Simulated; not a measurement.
# I on Mo(100), hollow start, 2x2 cell: photoemission fingerprints

Aim: how the adsorbate changes the work function, the valence spectrum and the core levels in I on Mo(100), hollow start, 2x2 cell. Spin–orbit coupling is left out of the bands throughout.

Calculated with an electronic-structure code; DFT, PBE, plane-wave PAW, scalar-relativistic; PAW set soft_1.

This is a report of a sequence of runs, with most program output left out.

**1. The structure**

The cell holds 5 atoms: 5 Mo. Its edges and angles: a = 3.160 Å, b = 3.160 Å, c = 21.320 Å, α = 90.0°, β = 90.0°, γ = 90.0°. It derives from Mo. Vacuum lies along c.

**2. The clean face**

The clean face is the reference for what the added atoms change.

The input, input.yaml:

```yaml
crystal:
  lattice:
    - [3.16, 0.0, 0.0]
    - [0.0, 3.16, 0.0]
    - [0.0, 0.0, 21.32]
  atoms:
    - { symbol: Mo, position: [0.0, 0.0, 0.648217636] }
    - { symbol: Mo, position: [0.5, 0.5, 0.574108818] }
    - { symbol: Mo, position: [0.0, 0.0, 0.5] }
    - { symbol: Mo, position: [0.5, 0.5, 0.425891182] }
    - { symbol: Mo, position: [0.0, 0.0, 0.351782364] }
kpoints:
  mp_grid: { grid: [12, 12, 1] }
scf:
  occupations: { method: fermi_dirac, width: 0.05 }
  n_extra_bands: 12
hamiltonian:
  xc: pbe
  pseudopotentials: { kind: paw, paw: { folder: soft_1 } }
output:
  forces: true
  write_potential: true
  volumetric_format: []
  dos:
    projected: true
    de: 0.05
    e_range: [-30, 12]
    method: { smearing: { sigma: 0.1, scheme: gaussian } }
efield:
  axis: 3
  dipole_correction: true
relax:
  f_tol: 0.03
  max_steps: 50
  constraints: [{ sites: [2, 3, 4] }]
```

On the command line:

```
$ dft run input.yaml --threads 8 --pin off --max-ram 23552MiB --backend cpu --events-out ev --progress --plain --runs-dir out
```

The job ended after 13 s (8 threads of Arm Neoverse V2, shared host; peak memory 0.85 GiB).

Step by step:

| step | energy less that of the first step (eV) | largest force component (eV/Å) |
| --- | --- | --- |
| 1 | 0.0000 | 1.3785 |
| 2 | -0.1207 | 0.7387 |
| 3 | -0.1464 | 0.0825 |
| 4 | -0.1460 | 0.0928 |
| 5 | -0.1466 | 0.0013 |

Relaxation step 4 was tried and not accepted.

The run keeps the 8 symmetry operations that it works with, so distortions that break them were not tested.

The atoms that moved most (Å):

| atom | dx | dy | dz | length |
| --- | --- | --- | --- | --- |
| Mo1 | 0.000 | 0.000 | -0.146 | 0.146 |
| Mo2 | 0.000 | 0.000 | 0.050 | 0.050 |

The relaxed structure:

```xyz
5
Lattice="3.1600 0.0000 0.0000 0.0000 3.1600 0.0000 0.0000 0.0000 21.3200" Properties=species:S:1:pos:R:3
Mo    0.0000    0.0000   13.6742
Mo    1.5800    1.5800   12.2902
Mo    0.0000    0.0000   10.6600
Mo    1.5800    1.5800    9.0800
Mo    0.0000    0.0000    7.5000
```

Numbers from this step:

- free energy: -24776.0443 eV
- energy at zero smearing: -24776.0146 eV
- smearing term TS: 0.05943 eV
- Fermi energy: 5.306 eV
- symmetry operations: 8
- zero of energy: Fermi level
- share of occupied states in no projected shell: 0.0117 of the occupied states in the window
- DOS at the Fermi level: 7.386 states/eV/cell
- work function, upper face: 3.911 eV
- work function, lower face: 3.995 eV

The DOS has structure finer than the step of the table below, so its rows give means over 0.5 eV, whole bins alone (the curve runs from -8.22 to 2.58 eV). Peaks (eV: height): total -3.42: 9.41, -2.83: 8.59, 1.27: 9.89, 2.48: 8.45; Mo 4d -3.42: 7.89, -2.83: 8.09, 1.27: 8.94, 2.48: 7.90; Mo 5s -4.53: 1.41, -3.42: 1.38, -1.43: 0.890, -0.03: 0.740; Mo 5p* -1.43: 0.249, 0.17: 0.309, 1.07: 0.378, 1.57: 0.406.

* holds the states left over by the projection beside any projected weight of its own. DOS against E, zero at the Fermi level; means over each step; values in states/eV/cell:

| E (eV) | total | Mo 4d | Mo 5s | Mo 5p* |
| --- | --- | --- | --- | --- |
| -7.0 | 6.9e-5 | 0 | 6.8e-5 | 7.8e-7 |
| -6.5 | 0.169 | 0.00198 | 0.164 | 0.00256 |
| -6.0 | 0.373 | 0.0125 | 0.351 | 0.00884 |
| -5.5 | 0.413 | 0.0437 | 0.356 | 0.0132 |
| -5.0 | 1.53 | 0.871 | 0.624 | 0.0298 |
| -4.5 | 4.72 | 3.52 | 1.13 | 0.0740 |
| -4.0 | 4.48 | 3.72 | 0.688 | 0.0716 |
| -3.5 | 7.34 | 6.18 | 1.04 | 0.118 |
| -3.0 | 7.49 | 6.84 | 0.527 | 0.125 |
| -2.5 | 6.81 | 6.43 | 0.253 | 0.121 |
| -2.0 | 6.57 | 6.01 | 0.397 | 0.170 |
| -1.5 | 6.21 | 5.39 | 0.628 | 0.198 |
| -1.0 | 5.07 | 4.39 | 0.470 | 0.207 |
| -0.5 | 5.58 | 5.08 | 0.361 | 0.141 |
| 0.0 | 6.57 | 5.74 | 0.610 | 0.220 |
| 0.5 | 4.78 | 4.21 | 0.387 | 0.182 |
| 1.0 | 7.49 | 6.59 | 0.578 | 0.320 |
| 1.5 | 8.97 | 8.18 | 0.463 | 0.325 |
| 2.0 | 7.25 | 6.73 | 0.283 | 0.239 |

From the Fermi level. Planar mean, electrostatic potential against z:

z (Å), planar mean, electrostatic potential (eV) and a bar from the least value:
```
      0.0        4.0 ##############################
      0.5        4.0 ##############################
      1.0        4.0 ##############################
      1.5        4.0 ##############################
      2.0        4.0 ##############################
      2.5        4.0 ##############################
      3.0        4.0 ##############################
      3.5        4.0 ##############################
      4.0        4.0 ##############################
      4.5        3.9 ##############################
      5.0        3.8 ##############################
      5.5        3.5 #############################
      6.0        2.6 ############################
      6.5       -0.2 #######################
      7.0       -9.0 ##########
      7.5      -15.1 
      8.0      -10.7 #######
      8.5       -9.8 #########
      9.0      -15.4 
      9.5      -12.2 #####
     10.0       -9.5 #########
     10.5      -15.1 
     11.0      -13.1 ###
     11.5       -8.2 ###########
     12.0      -13.8 ##
     12.5      -15.2 
     13.0      -12.3 #####
     13.5      -15.2 
     14.0      -12.2 #####
     14.5       -2.5 ####################
     15.0        1.9 ###########################
     15.5        3.2 #############################
     16.0        3.7 ##############################
     16.5        3.8 ##############################
     17.0        3.9 ##############################
     17.5        3.9 ##############################
     18.0        3.9 ##############################
     18.5        3.9 ##############################
     19.0        3.9 ##############################
     19.5        3.9 ##############################
     20.0        3.9 ##############################
     20.5        3.9 ##############################
     21.0        3.9 ##############################
```

Recipe: projected DOS times atomic cross section and asymmetry factor (unpolarised light, 54.7° from the beam), occupied states only, Fermi edge at 77 K, a Lorentzian width of 0.1 eV growing by 0 eV per eV of binding energy, and a resolution of 0.3 eV. Each atom is damped by exp[−depth/(λ cos θ)], θ = 0° from the normal, λ from the universal curve. Curves are cut 10 eV under the photon energy, above any shell that the free atom's threshold puts out of reach, or at the lower edge of the window: 8.2 eV at 21.2 eV, 8.2 eV at 100 eV, 8.2 eV at 1486.7 eV and 8.2 eV at 5950 eV. Matrix elements of the solid and inelastic losses aren't modelled, nor non-dipole terms, which matter above 3 keV.

How the area divides among the shells (%):

| shell | 21.2 eV | 100 eV | 1486.7 eV | 5950 eV |
| --- | --- | --- | --- | --- |
| Mo 5s | 0.1 | 8.7 | 3.5 | 20.4 |
| Mo 4d | 99.9 | 90.9 | 96.3 | 78.8 |

Cross sections used, in Mb an electron:

| shell | 21.2 eV | 100 eV | 1486.7 eV | 5950 eV |
| --- | --- | --- | --- | --- |
| Mo 5s | 0.022 | 0.014 | 2.2e-4 | 1.5e-5 |
| Mo 4d | 5.0 | 0.021 | 8.4e-4 | 8.0e-6 |

At the Fermi level the DOS is 7.39 states/eV a cell, and on the broadened curves Mo 4d holds 87 % of the total there.

**3. Relaxation**

System of this step: Mo20I. The cell holds 21 atoms: 1 I and 20 Mo. Its edges and angles: a = 6.320 Å, b = 6.320 Å, c = 23.270 Å, α = 90.0°, β = 90.0°, γ = 90.0°. It derives from Mo. How the cell was made: adsorbate; added: I; site: hollow; coverage 0.25 monolayer; cell: 2x2; on one face. Regions: ad, 1 atom (1 I); L1, 4 atoms (4 Mo); L2, 4 atoms (4 Mo); L3, 4 atoms (4 Mo); rest, 8 atoms (8 Mo). Vacuum lies along c.

Levels and vacuum steps follow bond lengths, so the atoms are relaxed first. 12 atoms are held to stand for the bulk. A dipole correction cancels the field between unlike faces.

The input, input.yaml:

```yaml
crystal:
  lattice:
    - [6.32, 0.0, 0.0]
    - [0.0, 6.32, 0.0]
    - [0.0, 0.0, 23.27]
  atoms:
    - { symbol: I, position: [0.253096795, 0.25, 0.677696605] }
    - { symbol: Mo, position: [0.0, 0.0, 0.593897722] }
    - { symbol: Mo, position: [0.5, 0.0, 0.593897722] }
    - { symbol: Mo, position: [0.0, 0.5, 0.593897722] }
    - { symbol: Mo, position: [0.5, 0.5, 0.593897722] }
    - { symbol: Mo, position: [0.25, 0.25, 0.525999141] }
    - { symbol: Mo, position: [0.75, 0.25, 0.525999141] }
    - { symbol: Mo, position: [0.25, 0.75, 0.525999141] }
    - { symbol: Mo, position: [0.75, 0.75, 0.525999141] }
    - { symbol: Mo, position: [0.0, 0.0, 0.458100559] }
    - { symbol: Mo, position: [0.5, 0.0, 0.458100559] }
    - { symbol: Mo, position: [0.0, 0.5, 0.458100559] }
    - { symbol: Mo, position: [0.5, 0.5, 0.458100559] }
    - { symbol: Mo, position: [0.25, 0.25, 0.390201977] }
    - { symbol: Mo, position: [0.75, 0.25, 0.390201977] }
    - { symbol: Mo, position: [0.25, 0.75, 0.390201977] }
    - { symbol: Mo, position: [0.75, 0.75, 0.390201977] }
    - { symbol: Mo, position: [0.0, 0.0, 0.322303395] }
    - { symbol: Mo, position: [0.5, 0.0, 0.322303395] }
    - { symbol: Mo, position: [0.0, 0.5, 0.322303395] }
    - { symbol: Mo, position: [0.5, 0.5, 0.322303395] }
kpoints:
  mp_grid: { grid: [6, 6, 1] }
scf:
  occupations: { method: fermi_dirac, width: 0.05 }
  n_extra_bands: 16
hamiltonian:
  xc: pbe
  pseudopotentials: { kind: paw, paw: { folder: soft_1 } }
output:
  forces: true
  write_potential: true
  volumetric_format: []
efield:
  axis: 3
  dipole_correction: true
relax:
  f_tol: 0.03
  max_steps: 45
  constraints: [{ sites: [9, 10, 11, 12, 13, 14, 15, 16, 17, 18, 19, 20] }]
```

Run time: 4 min. Hardware: 8 threads; peak memory 5.8 GiB.

The steps of the relaxation:

| step | energy less that of the first step (eV) | largest force component (eV/Å) |
| --- | --- | --- |
| 1 | 0.0000 | 1.0588 |
| 2 | -0.3222 | 0.8639 |
| 3 | -0.4515 | 0.1767 |
| 4 | -0.4615 | 0.1898 |
| 5 | -0.4762 | 0.0780 |
| 6 | -0.4771 | 0.0137 |
| 7 | -0.4771 | 0.0137 |

The run keeps the 2 symmetry operations that it works with, so distortions that break them were not tested.

The atoms that moved most (Å):

| atom | dx | dy | dz | length |
| --- | --- | --- | --- | --- |
| Mo4 | 0.098 | -0.099 | -0.108 | 0.176 |
| Mo2 | 0.098 | 0.099 | -0.108 | 0.176 |
| Mo3 | -0.099 | 0.098 | -0.108 | 0.176 |
| Mo5 | -0.099 | -0.098 | -0.108 | 0.176 |
| Mo9 | 0.000 | 0.000 | 0.076 | 0.076 |
| Mo6 | 0.000 | 0.000 | -0.050 | 0.050 |
| Mo7 | 0.000 | 0.000 | 0.040 | 0.040 |
| Mo8 | 0.000 | 0.000 | 0.040 | 0.040 |

This step gave:

| Item | Value |
| --- | --- |
| free energy | -106619.9531 eV |
| energy at zero smearing | -106619.8486 eV |
| smearing term TS | 0.2090 eV |
| Fermi energy | 5.003 eV |
| symmetry operations | 2 |
| work function, upper face | 3.931 eV |
| work function, lower face | 3.978 eV |

The relaxation ends 23 meV an atom lower, with a largest force component of 0.014 eV/Å on the free atoms. Between step 2 and this run (21 atoms) the value for the work function, upper face moves from 3.91 eV to 3.93 eV.

**4. Bands by layer**

The main run: bands along the zone's path, each state's share in the top and middle regions, the DOS and the planar potential. The cell holds 4 small cells, so the bands are unfolded.

The input, input.yaml:

```yaml
crystal:
  lattice:
    - [6.32, 0.0, 0.0]
    - [0.0, 6.32, 0.0]
    - [0.0, 0.0, 23.27]
  atoms:
    - { symbol: I, position: [0.2499978663, 0.25, 0.6779404194] }
    - { symbol: Mo, position: [0.0155523488, 0.0156422416, 0.5892534686] }
    - { symbol: Mo, position: [0.4844026167, 0.0155047373, 0.5892559376] }
    - { symbol: Mo, position: [0.0155523488, 0.4843577584, 0.5892534686] }
    - { symbol: Mo, position: [0.4844026167, 0.4844952627, 0.5892559376] }
    - { symbol: Mo, position: [0.2500220214, 0.25, 0.5238462958] }
    - { symbol: Mo, position: [0.7499879799, 0.25, 0.5277247439] }
    - { symbol: Mo, position: [0.2500263662, 0.75, 0.5277245567] }
    - { symbol: Mo, position: [0.7500075205, 0.75, 0.5292856524] }
    - { symbol: Mo, position: [0.0, 0.0, 0.458100559] }
    - { symbol: Mo, position: [0.5, 0.0, 0.458100559] }
    - { symbol: Mo, position: [0.0, 0.5, 0.458100559] }
    - { symbol: Mo, position: [0.5, 0.5, 0.458100559] }
    - { symbol: Mo, position: [0.25, 0.25, 0.390201977] }
    - { symbol: Mo, position: [0.75, 0.25, 0.390201977] }
    - { symbol: Mo, position: [0.25, 0.75, 0.390201977] }
    - { symbol: Mo, position: [0.75, 0.75, 0.390201977] }
    - { symbol: Mo, position: [0.0, 0.0, 0.322303395] }
    - { symbol: Mo, position: [0.5, 0.0, 0.322303395] }
    - { symbol: Mo, position: [0.0, 0.5, 0.322303395] }
    - { symbol: Mo, position: [0.5, 0.5, 0.322303395] }
kpoints:
  mp_grid: { grid: [6, 6, 1] }
scf:
  occupations: { method: fermi_dirac, width: 0.05 }
  n_extra_bands: 25
hamiltonian:
  xc: pbe
  pseudopotentials: { kind: paw, paw: { folder: soft_1 } }
output:
  forces: true
  write_potential: true
  volumetric_format: []
  dos:
    projected:
      site_lists:
        adsorbate: [0]
        layer_1: [1, 2, 3, 4]
        layer_2: [5, 6, 7, 8]
        layer_3: [9, 10, 11, 12]
        other_layers: [13, 14, 15, 16, 17, 18, 19, 20]
    de: 0.05
    e_range: [-30, 12]
    method: { smearing: { sigma: 0.15, scheme: gaussian } }
  eigenstates:
    kpoints:
      - [0.0, 0.0, 0.0]
      - [-0.07142857, -0.07142857, 0.0]
      - [-0.14285714, -0.14285714, 0.0]
      - [-0.21428571, -0.21428571, 0.0]
      - [-0.28571429, -0.28571429, 0.0]
      - [-0.35714286, -0.35714286, 0.0]
      # [... 24 more points ...]
      - [0.0, -0.2, 0.0]
      - [0.0, -0.1, 0.0]
    e_range: [-8.0, 4.0]
    unfold:
      supercell_matrix: [[2, 0, 0], [0, 2, 0], [0, 0, 1]]
      layers:
        axis: 3
        edges: [0.150408, 0.440051, 0.440151, 0.559169, 0.559269, 0.849834]
efield:
  axis: 3
  dipole_correction: true
```

Run time: 3.6 min. Hardware: 8 threads; peak memory 8.5 GiB.

Numbers from this step:

```
share of occupied states in no projected shell : 0.0122 of the occupied states in the window
DOS at the Fermi level                         : 25.24 states/eV/cell
```

A(k,E), total over k along the path and E. Zero: Fermi level.

Values in eV⁻¹, 12 rows by 16 columns, each cell a mean:
```
3.4 4.2 2.9 3.6 3.9 2.5 4.2 3.0 3.2 3.9 3.9 4.1 4.7 4.5 4.5 3.4
0.3 2.1 2.9 1.5 2.6 4.0 1.9 3.9 4.9 4.5 2.8 2.4 2.2 1.9 1.7 0.3
1.8 0.5 1.9 3.7 3.6 4.4 6.3 4.7 1.8 2.2 3.4 3.6 3.3 2.5 0.8 1.8
1.0 2.2 1.5 1.8 2.6 3.6 5.3 4.1 4.7 4.6 2.8 2.1 3.1 3.0 2.4 1.0
3.2 3.8 4.5 3.3 3.6 2.4 1.1 2.2 3.2 2.2 2.9 3.8 2.3 2.5 3.3 3.2
3.8 4.2 5.3 5.5 2.9 1.6 1.1 1.1 1.7 2.8 4.3 4.3 4.5 4.1 4.2 3.8
4.2 3.3 3.3 4.4 3.0 2.8 2.4 2.6 2.5 3.1 2.0 2.0 3.2 4.0 3.7 4.0
2.2 2.5 1.9 1.5 3.2 2.6 1.9 2.3 2.7 2.0 1.9 1.9 2.6 2.5 2.4 2.1
1.2 0.9 0.8 1.2 1.3 2.2 3.2 2.7 1.8 2.6 2.6 2.3 1.2 0.8 1.0 1.2
0.2 0.1 0.1 0.1 0.8 0.7 0.5 0.5 1.1 0.2 0.1 0.2 0.1 0.1 0.1 0.2
0.0 0.0 0.0 0.0 0.0 0.6 1.2 0.9 0.1 0.0 0.0 0.0 0.0 0.0 0.0 0.0
0.0 0.0 0.0 0.0 0.0 0.0 0.0 0.0 0.0 0.0 0.0 0.0 0.0 0.0 0.0 0.0
```
Columns: k along the path (Å⁻¹) from 0 to 3.39; rows upwards: E (eV) from -7.7 to 1.61.

A(k,E), top over k along the path and E. Zero: Fermi level.

Ten even steps from '_' (0.00 eV⁻¹) to '@' (2.13 eV⁻¹), each cell a mean:
```
====**====::..::--::::::--==**--::--::::--==--====++++++++++**##**++==
++++%%==..--::....::::..::==--==::..::----::==----::::::::--==::**++++
______**##......__::--====..__..++++****==----........::::::..++..____
______..==%%##**++------==**==++--::....::--::----======--..==..______
::..____..::======--======##@@##==::..__..------++==----------..__..::
----::....::::::--==**####++++++%%####**##--::::::--====--++::..------
____..--..::========--....::::::....--**==----::::..::--==::----..____
......--++--::------::::::......::--::..::==--------....::==::--......
**##**++==++++--::----............--::..::::::----::::--..__==--++##**
::::::--::==++++++--::::::::::::--....==--::::::::--==::--==------::::
------::--::::::::--::..............--....::--============::::::------
========--::::::::----========--====....::++==::----::::::::--====--==
__________....::::..::::::::..::::..::--::..______........::..________
______........__..::................::..................::..::..______
****++==--::----::::----------::--::::::::::====++++++++------==++++**
......::::::::::::::::::::::::::::::::------::::::::......::::::......
..........__............::------::::..::..............................
____________________..______________..________________________________
______________________________________________________________________
______________________________________________________________________
______________________________________________________________________
______________________________________________________________________
```
Columns: k along the path (Å⁻¹) from 0 to 3.39; rows upwards: E (eV) from -7.7 to 1.61.

A(k,E), middle over k along the path and E. Zero: Fermi level.

Values in eV⁻¹, 12 rows by 16 columns, each cell a mean:
```
0.61 0.82 0.68 1.38 1.74 1.00 1.38 1.06 1.07 1.12 1.36 1.46 1.57 1.21 0.84 0.60
0.07 0.33 0.41 0.30 0.64 1.09 0.44 1.07 1.47 1.51 0.88 0.65 0.48 0.29 0.30 0.08
0.58 0.12 0.26 0.46 0.53 0.91 1.34 1.06 0.46 0.62 0.88 0.88 0.74 0.54 0.22 0.59
0.32 0.80 0.37 0.42 0.73 1.35 2.42 1.65 1.18 1.14 0.69 0.52 0.96 0.95 0.87 0.32
0.90 1.11 1.34 0.92 1.43 1.07 0.44 0.96 1.41 0.66 0.84 1.21 0.57 0.79 0.96 0.91
1.13 1.39 2.08 1.98 0.92 0.51 0.34 0.33 0.55 1.33 2.04 1.91 1.85 1.19 1.29 1.13
1.77 1.46 1.61 2.24 1.00 0.60 0.48 0.54 0.56 0.88 0.50 0.57 1.25 1.82 1.66 1.68
0.93 1.22 0.89 0.65 1.61 1.08 0.57 0.88 1.29 0.86 0.64 0.63 1.22 1.26 1.14 0.91
0.46 0.21 0.14 0.34 0.35 0.91 1.50 1.16 0.68 1.15 1.21 1.10 0.36 0.14 0.26 0.46
0.03 0.02 0.02 0.02 0.36 0.30 0.08 0.19 0.54 0.11 0.05 0.05 0.02 0.02 0.02 0.03
0.01 0.01 0.01 0.01 0.02 0.32 0.59 0.47 0.04 0.01 0.01 0.01 0.01 0.01 0.01 0.01
0.01 0.01 0.01 0.01 0.01 0.01 0.02 0.01 0.01 0.01 0.01 0.01 0.01 0.01 0.01 0.01
```
Columns: k along the path (Å⁻¹) from 0 to 3.39; rows upwards: E (eV) from -7.7 to 1.61.

(Part 1 of 2 ends here.)

[Logs are printed without paths, hosts, clocks, repeated set-up lines and the standing remarks that a program may print on its own settings, such as how far it seeks lower states.]

[Hosts, paths, dates, database ids (printed as entryN), source tags and the programs' standing remarks are cut or masked in the printed files.]

[Maps of the electrostatic potential energy from the program leave out the sawtooth potential of an applied field or a dipole correction, so their vacuum need not be flat; work functions include it.]
